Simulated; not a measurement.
# Al(100) + 1 ML Se (top) / vacuum / Al(100): current against voltage, part 2 of 2

Does a monolayer on one electrode make the current depend on the sign of the bias? Case: Al(100) + 1 ML Se (top) / vacuum / Al(100).

unnamed code; plane-wave DFT, PBE, PAW files; relaxation of a short slab with its outermost layers held (the session's first sound run).

So far. Step 2 (Relaxation of a short slab): The largest force component on a free atom ends at 0.010 eV/Å, under the tolerance of 0.03, after 4 steps.

**3. Under bias**

Bulk layers are now laid under and over the relaxed middle, so that the leads repeat exactly. The density is solved on a 7×7 mesh with one point along the slab's normal, since vacuum closes the cell; the transmission takes a finer 14×14 mesh, because tunnelling weighs small parts of the zone. The current is taken at 300 K, and the energy step of 0.036 eV resolves that Fermi function; the density is filled with the wider smearing of 0.1 eV, which the coarser mesh needs. The outer part of each lead acts as a reservoir. Both signs of the bias are run because the two electrodes differ.

d

This step: plane-wave DFT, PBE, PAW files; density and current solved under bias between two reservoirs (Landauer), middle relaxed in a short slab, bulk layers laid on.

System of this step: Al(100) + 1 ML Se (top) / vacuum / Al(100). The cell holds 26 atoms: 25 Al and 1 Se. Cell: a = 2.862 Å, b = 2.862 Å, c = 67.474 Å, α = 90.0°, β = 90.0°, γ = 90.0°. It derives from Al. Regions: left lead, 14 atoms (13 Al and 1 Se); right lead, 12 atoms (12 Al). Vacuum lies along c.

Input file input.yaml:

```yaml
crystal:
  lattice:
    - [2.862347037, 0.0, 0.0]
    - [0.0, 2.862347037, 0.0]
    - [0.0, 0.0, 67.4744033549]
  atoms:
    - { symbol: Al, position: [0.0, 0.0, 0.1037430441] }
    - { symbol: Al, position: [0.5, 0.5, 0.1337393819] }
    - { symbol: Al, position: [0.0, 0.0, 0.1637357198] }
    - { symbol: Al, position: [0.5, 0.5, 0.1937320576] }
    - { symbol: Al, position: [0.0, 0.0, 0.2237283955] }
    - { symbol: Al, position: [0.5, 0.5, 0.2537247334] }
    - { symbol: Al, position: [0.0, 0.0, 0.2837210712] }
    - { symbol: Al, position: [0.5, 0.5, 0.3137174091] }
    - { symbol: Al, position: [0.0, 0.0, 0.3437137469] }
    - { symbol: Al, position: [0.5, 0.5, 0.3737100848] }
    - { symbol: Al, position: [0.0, 0.0, 0.4037064227] }
    - { symbol: Al, position: [0.5, 0.5, 0.4348064756] }
    - { symbol: Al, position: [0.0, 0.0, 0.4636073994] }
    - { symbol: Se, position: [0.0, 0.0, 0.5006323887] }
    - { symbol: Al, position: [0.0, 0.0, 0.5649721072] }
    - { symbol: Al, position: [0.5, 0.5, 0.5962935773] }
    - { symbol: Al, position: [0.0, 0.0, 0.6262899152] }
    - { symbol: Al, position: [0.5, 0.5, 0.6562862531] }
    - { symbol: Al, position: [0.0, 0.0, 0.6862825909] }
    - { symbol: Al, position: [0.5, 0.5, 0.7162789288] }
    - { symbol: Al, position: [0.0, 0.0, 0.7462752666] }
    - { symbol: Al, position: [0.5, 0.5, 0.7762716045] }
    - { symbol: Al, position: [0.0, 0.0, 0.8062679424] }
    - { symbol: Al, position: [0.5, 0.5, 0.8362642802] }
    - { symbol: Al, position: [0.0, 0.0, 0.8662606181] }
    - { symbol: Al, position: [0.5, 0.5, 0.8962569559] }
kpoints:
  mp_grid: { grid: [7, 7, 1] }
hamiltonian:
  xc: pbe
scf:
  occupations: { method: fermi_dirac, width: 0.1 }
  max_iter: 80
output:
  current_voltage:
    leads: [[4, 6], [20, 22]]
    bias: [0.5, -0.5, 1.0, -1.0]
    kmesh: [14, 14]
    de: 0.036
    electrode_ends: [13, 14]
  write_potential: true
  write_density: true
  volumetric_format: npy
  elf: true
```

Run with:

```console
> dft run input.yaml --threads 8 --pin off --max-ram 14336MiB --backend cpu --events-out ev --progress --plain --runs-dir out
```

Numbers of over 12 decimals in the logs are rounded to 6 here.

What it wrote:

```text
[...]
Crystal: 26 atoms, lattice volume = 552.820 Å³
Basis set: ecut = 420 eV, 10813 PW (Γ)
Bands: 72, of which v1, the nominal top of the filled ones, is band 46 counted from 1 (45 counted from 0)
Symmetry: 8 space group operations
[...]
k-points: 10 of 49
[...]
SCF iter   1: F=—  HF=-18906.060734 eV  |F-HF|=—  |Δ(HF+E_count)|=         —  Δρ=5.49e-3  dr2=1.11e2  ethr=1.77e-3  ⟨swp⟩=11.8  Hψ=4537  notcnv=0  defer=18
[...]
SCF iter   7: F=-18905.669138 eV  HF=-18905.669139 eV  |F-HF|=5.72e-8  |Δ(HF+E_count)|=   1.70e-8  Δρ=1.82e-6  dr2=8.11e-8  ethr=1.10e-10  ⟨swp⟩=27.8  Hψ=4023  notcnv=0
SCF 1 converged in 7 iterations: F = -18905.669138 eV  dr2 = 8.11e-8
[...]
bias +0 V, iteration  1: dr2 9.80e-2 eV, mean Fermi level 5.4736 eV
bias +0 V, iteration  2: dr2 5.12e-4 eV, mean Fermi level 5.4691 eV
bias +0 V, iteration  3: dr2 1.39e-4 eV, mean Fermi level 5.4684 eV
bias +0 V, iteration  4: dr2 6.08e-6 eV, mean Fermi level 5.4683 eV
bias +0 V, iteration  5: dr2 3.10e-7 eV, mean Fermi level 5.4682 eV
bias +0 V, iteration  6: dr2 1.16e-8 eV, mean Fermi level 5.4681 eV
bias +0.5 V, iteration  1: dr2 9.93e1 eV, mean Fermi level 5.4291 eV
bias +0.5 V, iteration  2: dr2 7.79e0 eV, mean Fermi level 5.4477 eV
bias +0.5 V, iteration  3: dr2 1.07e-2 eV, mean Fermi level 5.4539 eV
bias +0.5 V, iteration  4: dr2 7.64e-4 eV, mean Fermi level 5.4536 eV
bias +0.5 V, iteration  5: dr2 1.47e-4 eV, mean Fermi level 5.4536 eV
bias +0.5 V, iteration  6: dr2 8.85e-6 eV, mean Fermi level 5.4537 eV
bias +0.5 V, iteration  7: dr2 5.09e-7 eV, mean Fermi level 5.4537 eV
bias +0.5 V, iteration  8: dr2 7.05e-8 eV, mean Fermi level 5.4537 eV
bias -0.5 V, iteration  1: dr2 7.99e-3 eV, mean Fermi level 5.4811 eV
bias -0.5 V, iteration  2: dr2 1.60e-4 eV, mean Fermi level 5.4825 eV
bias -0.5 V, iteration  3: dr2 5.94e-6 eV, mean Fermi level 5.4824 eV
bias -0.5 V, iteration  4: dr2 7.21e-7 eV, mean Fermi level 5.4825 eV
bias -0.5 V, iteration  5: dr2 1.12e-7 eV, mean Fermi level 5.4825 eV
bias -0.5 V, iteration  6: dr2 1.37e-8 eV, mean Fermi level 5.4825 eV
bias +1 V, iteration  1: dr2 1.13e-1 eV, mean Fermi level 5.4364 eV
bias +1 V, iteration  2: dr2 7.84e-3 eV, mean Fermi level 5.4393 eV
bias +1 V, iteration  3: dr2 7.33e-4 eV, mean Fermi level 5.4399 eV
bias +1 V, iteration  4: dr2 1.17e-5 eV, mean Fermi level 5.4402 eV
bias +1 V, iteration  5: dr2 1.96e-6 eV, mean Fermi level 5.4402 eV
bias +1 V, iteration  6: dr2 3.34e-7 eV, mean Fermi level 5.4402 eV
bias +1 V, iteration  7: dr2 2.26e-8 eV, mean Fermi level 5.4402 eV
bias -1 V, iteration  1: dr2 3.73e-2 eV, mean Fermi level 5.4929 eV
bias -1 V, iteration  2: dr2 1.01e-3 eV, mean Fermi level 5.4961 eV
bias -1 V, iteration  3: dr2 4.59e-5 eV, mean Fermi level 5.4969 eV
bias -1 V, iteration  4: dr2 2.73e-6 eV, mean Fermi level 5.4972 eV
bias -1 V, iteration  5: dr2 9.71e-7 eV, mean Fermi level 5.4972 eV
bias -1 V, iteration  6: dr2 4.39e-8 eV, mean Fermi level 5.4972 eV
transmission: 137 of 1332 steps passed
transmission: 269 of 1332 steps passed
[...]
transmission: 1332 of 1332 steps passed
[...]
SCF converged after 7 iterations
Free energy (F): -18905.669138 eV
[...]
Internal energy: -18905.338966 eV  (E = F + TS)
E sigma→0 (E₀):  -18905.504052 eV
Entropy (-TS):   -0.330173 eV (-12.699 meV/atom)
Fermi energy:    5.479080 eV
[...]
--- Band table (eV; the first three rows and the last of 10) ---
  k-point 0: bands = [... 42 lower, 8.6332, 8.8831, 9.5736, 9.6604, 10.4856, 10.6070, 10.7268, 10.7533, ... 22 higher]
  k-point 1: bands = [... 42 lower, 7.2883, 7.4281, 7.4704, 7.4797, 7.7545, 7.8665, 7.9076, 8.1384, ... 22 higher]
  k-point 2: bands = [... 42 lower, 4.4949, 4.7240, 4.9989, 5.3066, 5.3742, 5.6349, 5.9825, 6.2850, ... 22 higher]
  k-point 9: bands = [... 42 lower, 4.6762, 4.7052, 4.8322, 4.9299, 4.9668, 5.3207, 5.3489, 5.3728, ... 22 higher]
--- Current–voltage curve ---
  leads      : [4, 6] from 7.00 to 27.24 and [20, 22] from 40.23 to 60.47 Å, reservoirs outside 19.88 and 47.59
  electrodes : end at 33.78 and 38.12 Å
  density    : 123 bands, filled at a thermal energy of 1.000e-1 eV; current at 300 K
  bias (V)   current (A)   every other point   every other energy   edges, levels   drop (V)   electrons moved   misfit (meV)   iterations
        +0      0.0000e0            0.0000e0             0.0000e0        0.0000e0     +0.000            0.00e0           25.2   6
      +0.5     2.2224e-6           2.2905e-6            2.1877e-6       2.3598e-9     +0.482           1.02e-2           24.8   8
      -0.5    -1.2108e-6          -1.1510e-6           -1.2112e-6      1.9065e-10     -0.487          -1.05e-2           26.8   6
        +1     4.3948e-6           4.8992e-6            4.4167e-6       3.4764e-9     +0.956           1.98e-2           29.0   7
        -1    -2.2782e-6          -1.9118e-6           -2.2783e-6      5.0619e-10     -0.968          -2.02e-2           31.3   6
  At 0 V the conductance is 2.9010e-6 S, 3.5409e13 S/m².
```

The job ended after 4.4 min (8 threads of Arm Neoverse V1, shared host; peak memory 2.9 GiB; 28 min of CPU time).

This step gave:

- free energy: -18905.6691 eV
- energy at zero smearing: -18905.5041 eV
- Fermi energy: 5.479 eV
- conductance at 0 V: 3.54e13 S/m²
- conductance at 0 V per cell: 0.03744 G₀
- current at 0.5 V: 2.22e-6 A
- voltage drop at 0.5 V: 0.4821 V
- current at -0.5 V: -1.21e-6 A
- voltage drop at -0.5 V: -0.4874 V
- current at 1 V: 4.39e-6 A
- voltage drop at 1 V: 0.9562 V
- current at -1 V: -2.28e-6 A
- voltage drop at -1 V: -0.9676 V
- cell area: 8.193 Å²
- I/V at the lowest positive bias, per cell: 0.05737 G₀

Cell area 8.193 Å². Table of current through one cell, I by bias:

| bias (V) | current through one cell, I (μA) |
| --- | --- |
| -1.000 | -2.28 |
| -0.500 | -1.21 |
| 0.000 | 0 |
| 0.500 | 2.22 |
| 1.000 | 4.39 |

Curves for up to five of the biases; the window between the two Fermi levels is ±V/2. The transmission per spin, zone mean by energy, zero at the mean Fermi level; read off at these points:

| energy (eV) | 0 V | 0.5 V | -0.5 V | 1 V | -1 V |
| --- | --- | --- | --- | --- | --- |
| -0.792 | - | - | - | 0.0270 | 0.0109 |
| -0.720 | - | - | - | 0.0362 | 0.0118 |
| -0.648 | - | - | - | 0.0479 | 0.0136 |
| -0.612 | - | - | - | 0.0368 | 0.0150 |
| -0.540 | - | 0.0400 | 0.0219 | 0.0344 | 0.0155 |
| -0.468 | - | 0.0612 | 0.0252 | 0.0330 | 0.0157 |
| -0.396 | - | 0.0385 | 0.0251 | 0.0382 | 0.0171 |
| -0.360 | - | 0.0373 | 0.0281 | 0.0399 | 0.0192 |
| -0.288 | 0.0362 | 0.0362 | 0.0301 | 0.0558 | 0.0201 |
| -0.252 | 0.0419 | 0.0370 | 0.0304 | 0.0713 | 0.0208 |
| -0.216 | 0.0415 | 0.0366 | 0.0291 | 0.0480 | 0.0218 |
| -0.144 | 0.0365 | 0.0353 | 0.0287 | 0.0459 | 0.0269 |
| -0.108 | 0.0359 | 0.0413 | 0.0293 | 0.0515 | 0.0276 |
| -0.036 | 0.0361 | 0.0778 | 0.0319 | 0.0579 | 0.0298 |
| 0.000 | 0.0370 | 0.0581 | 0.0410 | 0.0716 | 0.0325 |
| 0.036 | 0.0389 | 0.0629 | 0.0300 | 0.0550 | 0.0322 |
| 0.108 | 0.0391 | 0.0991 | 0.0312 | 0.0420 | 0.0397 |
| 0.144 | 0.0417 | 0.0701 | 0.0319 | 0.0466 | 0.0426 |
| 0.180 | 0.0507 | 0.0648 | 0.0325 | 0.0522 | 0.0332 |
| 0.216 | 0.0437 | 0.0734 | 0.0332 | 0.0645 | 0.0318 |
| 0.288 | 0.0451 | 0.0848 | 0.0365 | 0.0814 | 0.0324 |
| 0.360 | - | 0.0511 | 0.0388 | 0.0945 | 0.0300 |
| 0.396 | - | 0.0534 | 0.0412 | 0.0641 | 0.0309 |
| 0.468 | - | 0.0758 | 0.0413 | 0.0534 | 0.0339 |
| 0.540 | - | 0.0588 | 0.0438 | 0.0604 | 0.0422 |
| 0.612 | - | - | - | 0.0606 | 0.0578 |
| 0.648 | - | - | - | 0.0669 | 0.0517 |
| 0.720 | - | - | - | 0.0648 | 0.0807 |
| 0.792 | - | - | - | 0.0600 | 0.0880 |

Table of open channels of the leads at 0 V, zone mean by energy, zero at the Fermi level:

```
energy (eV)  channels left  channels right
     -0.288           1.62            1.62
     -0.252           1.62            1.54
     -0.216           1.56            1.56
     -0.180           1.56            1.60
     -0.144           1.60            1.60
     -0.108           1.60            1.62
     -0.072           1.66            1.66
     -0.036           1.64            1.66
      0.000           1.70            1.62
      0.036           1.62            1.62
      0.072           1.62            1.62
      0.108           1.62            1.70
      0.144           1.68            1.68
      0.180           1.68            1.67
      0.216           1.67            1.63
      0.252           1.63            1.63
      0.288           1.63            1.63
```

Hartree potential energy less that at 0 V, planar mean against z:

```csv
z (Å),0.5 V (eV),-0.5 V (eV),1 V (eV),-1 V (eV)
0.0,-0.0221,0.0087,-0.0491,0.0106
2.5,0.0984,-0.109,0.194,-0.230
5.0,0.212,-0.213,0.424,-0.437
7.5,0.235,-0.233,0.471,-0.463
10.0,0.235,-0.235,0.471,-0.469
12.5,0.234,-0.237,0.466,-0.473
15.0,0.232,-0.232,0.462,-0.463
17.5,0.230,-0.224,0.457,-0.446
20.0,0.230,-0.228,0.457,-0.453
22.5,0.230,-0.231,0.458,-0.461
25.0,0.229,-0.231,0.454,-0.457
27.5,0.229,-0.230,0.450,-0.449
30.0,0.228,-0.228,0.450,-0.444
32.5,0.212,-0.215,0.417,-0.416
35.0,0.149,-0.144,0.295,-0.269
37.5,-0.256,0.262,-0.502,0.509
40.0,-0.254,0.257,-0.501,0.505
42.5,-0.254,0.258,-0.501,0.510
45.0,-0.255,0.260,-0.506,0.515
47.5,-0.251,0.259,-0.498,0.514
50.0,-0.252,0.260,-0.498,0.518
52.5,-0.262,0.263,-0.518,0.524
55.0,-0.265,0.263,-0.527,0.526
57.5,-0.261,0.264,-0.520,0.527
60.0,-0.261,0.264,-0.519,0.529
62.5,-0.244,0.239,-0.495,0.480
65.0,-0.140,0.126,-0.288,0.250
```

Valence density in the ca plane at fractional y = 0.000, with atoms of Al and Se within 0.2 Å of it. It is the smooth field of the valence electrons, not physical close to the nuclei.

Values in e/Å³, 5 rows by 16 columns, each cell a mean:
```
 0  0  0  0  0  0  0  0  1 10  1  0  0  0  0  0
 0  0  0  0  0  0  0  0  0  1  0  0  0  0  0  0
 0  0  0  0  0  0  0  0  0  0  0  0  0  0  0  0
 0  0  0  0  0  0  0  0  0  1  0  0  0  0  0  0
 0  0  0  0  0  0  0  0  1 17  1  0  0  0  0  0
```
Columns run along c (16.0 Å, from fractional 0.36 to 0.60 of the cell), rows up along a (2.9 Å). Atoms in or near the plane, at fractional coordinates: Al at (0.40, 0.00), Al at (0.46, 0.00), Se at (0.50, 0.00), Al at (0.56, 0.00).

Electrostatic potential energy in the ca plane at fractional y = 0.000, with atoms of Al and Se within 0.2 Å of it. With pseudopotentials it is smooth inside the atoms' cores, unlike the true potential.

Ten even steps from '0' (-13 eV) to '9' (9 eV), each cell a mean:
```
78998403403789874034036204303899997214305899
88888620015888886200157500016999998510036888
88888864467888888644578863468999998754468888
88788887788887788877789987889999999877788887
88788876678887888766788876689999999876678887
88888741136888887411368620037999998631257888
78988501104789885011046302104899997302115889
78997305512789973055125115413899986126404899
```
Columns run along c (16.0 Å, from fractional 0.36 to 0.60 of the cell; values clipped at the 3rd and 97th percentile), rows up along a (2.9 Å). Atoms in or near the plane, at fractional coordinates: Al at (0.40, 0.00), Al at (0.46, 0.00), Se at (0.50, 0.00), Al at (0.56, 0.00).

ELF in the ca plane at fractional y = 0.000, with atoms of Al and Se within 0.2 Å of it. It is the smooth field of the valence electrons, not physical close to the nuclei.

Ten even steps from '0' (0.01) to '9' (0.85), each cell a mean:
```
53234520115532345201289983599830169822125432
54445663256544456632367888899620158974466544
66666677776666667887544567876300037898876666
66776677776667767888521235542100036899876677
66666677776666667888532356654100036899876666
65556675567655567765456788888510047987666555
54335631036543356410278986799830158841145433
53224511214532244112189972389840169725224422
```
Columns run along c (16.0 Å, from fractional 0.36 to 0.60 of the cell), rows up along a (2.9 Å). Atoms in or near the plane, at fractional coordinates: Al at (0.40, 0.00), Al at (0.46, 0.00), Se at (0.50, 0.00), Al at (0.56, 0.00).

The biased cycles converged, and the potential of a lead differs from one period to the next by at most 31 meV, within some hundredths of an eV as wanted.

By hand: at 1 V the transmission averages 0.0568 per spin between −V/2 and V/2, so I ≈ G0 T V = 7.748×10⁻⁵ S × 0.0568 × 1 V = 4.4e-6 A, against 4.4e-6 A from the program's sum.

**4. Differences of the sweep**

 

This step: plane-wave DFT, PBE, PAW files; density and current solved under bias between two reservoirs (Landauer), differences of the sweep.

The dI/dV by differences by bias:

```
bias (V)  dI/dV by differences (G0 a cell)
  -0.750                            0.0276
  -0.250                            0.0313
   0.250                            0.0574
   0.750                            0.0561
```

Rectification, by row:

| \|V\| (V) | I(+V) / \|I(-V)\| |
| --- | --- |
| 0.5 | 1.836 |
| 1 | 1.929 |

**5. Summary of results**

| Item | Value |
| --- | --- |
| conductance at 0 V | 3.5e13 S/m² |
| current density at -1 V | -2.78e13 A/m² |
| current density at -0.5 V | -1.48e13 A/m² |
| current density at 0.5 V | 2.71e13 A/m² |
| current density at 1 V | 5.36e13 A/m² |
| voltage drop at 1 V | 0.956 V |

In words: The junction passes 5.4e13 A/m² at 1 V and has a conductance of 3.5e13 S/m² at 0 V. With 0.037 G0 per surface cell the junction is in the tunnelling regime. 95.6 % of the bias falls between the cuts in the two leads at 1 V, the rest at the reservoirs. From 0.5 to 1 V in size, I/V changes by a factor of 0.99 on the positive branch (near linear) and 0.94 on the negative one (near linear). The conductance at 0 V is 0.65 times I/V at 0.5 V: the 0 V transmission averaged over ±0.25 eV is 0.039; the step from there to 0.057 is the change of the transmission under bias. At ±1 V the current is 1.9 times larger when the lower lead has the higher Fermi level, and the half mesh gives the same sense (2.6). On every other k-point the current differs by up to 16 % (at -1 V), so the mesh isn't converged. After relaxation the Se layer stands 2.5 Å over the lower face and 4.3 Å under the upper one. A full monolayer in a 1×1 cell is an idealisation; many of these adsorbates order at lower coverage.

[Logs are printed without paths, hosts, clocks, repeated set-up lines and the standing remarks that a program may print on its own settings, such as how far it seeks lower states.]

[Hosts, paths, dates, database ids (printed as entryN), source tags and the programs' standing remarks are cut or masked in the printed files.]
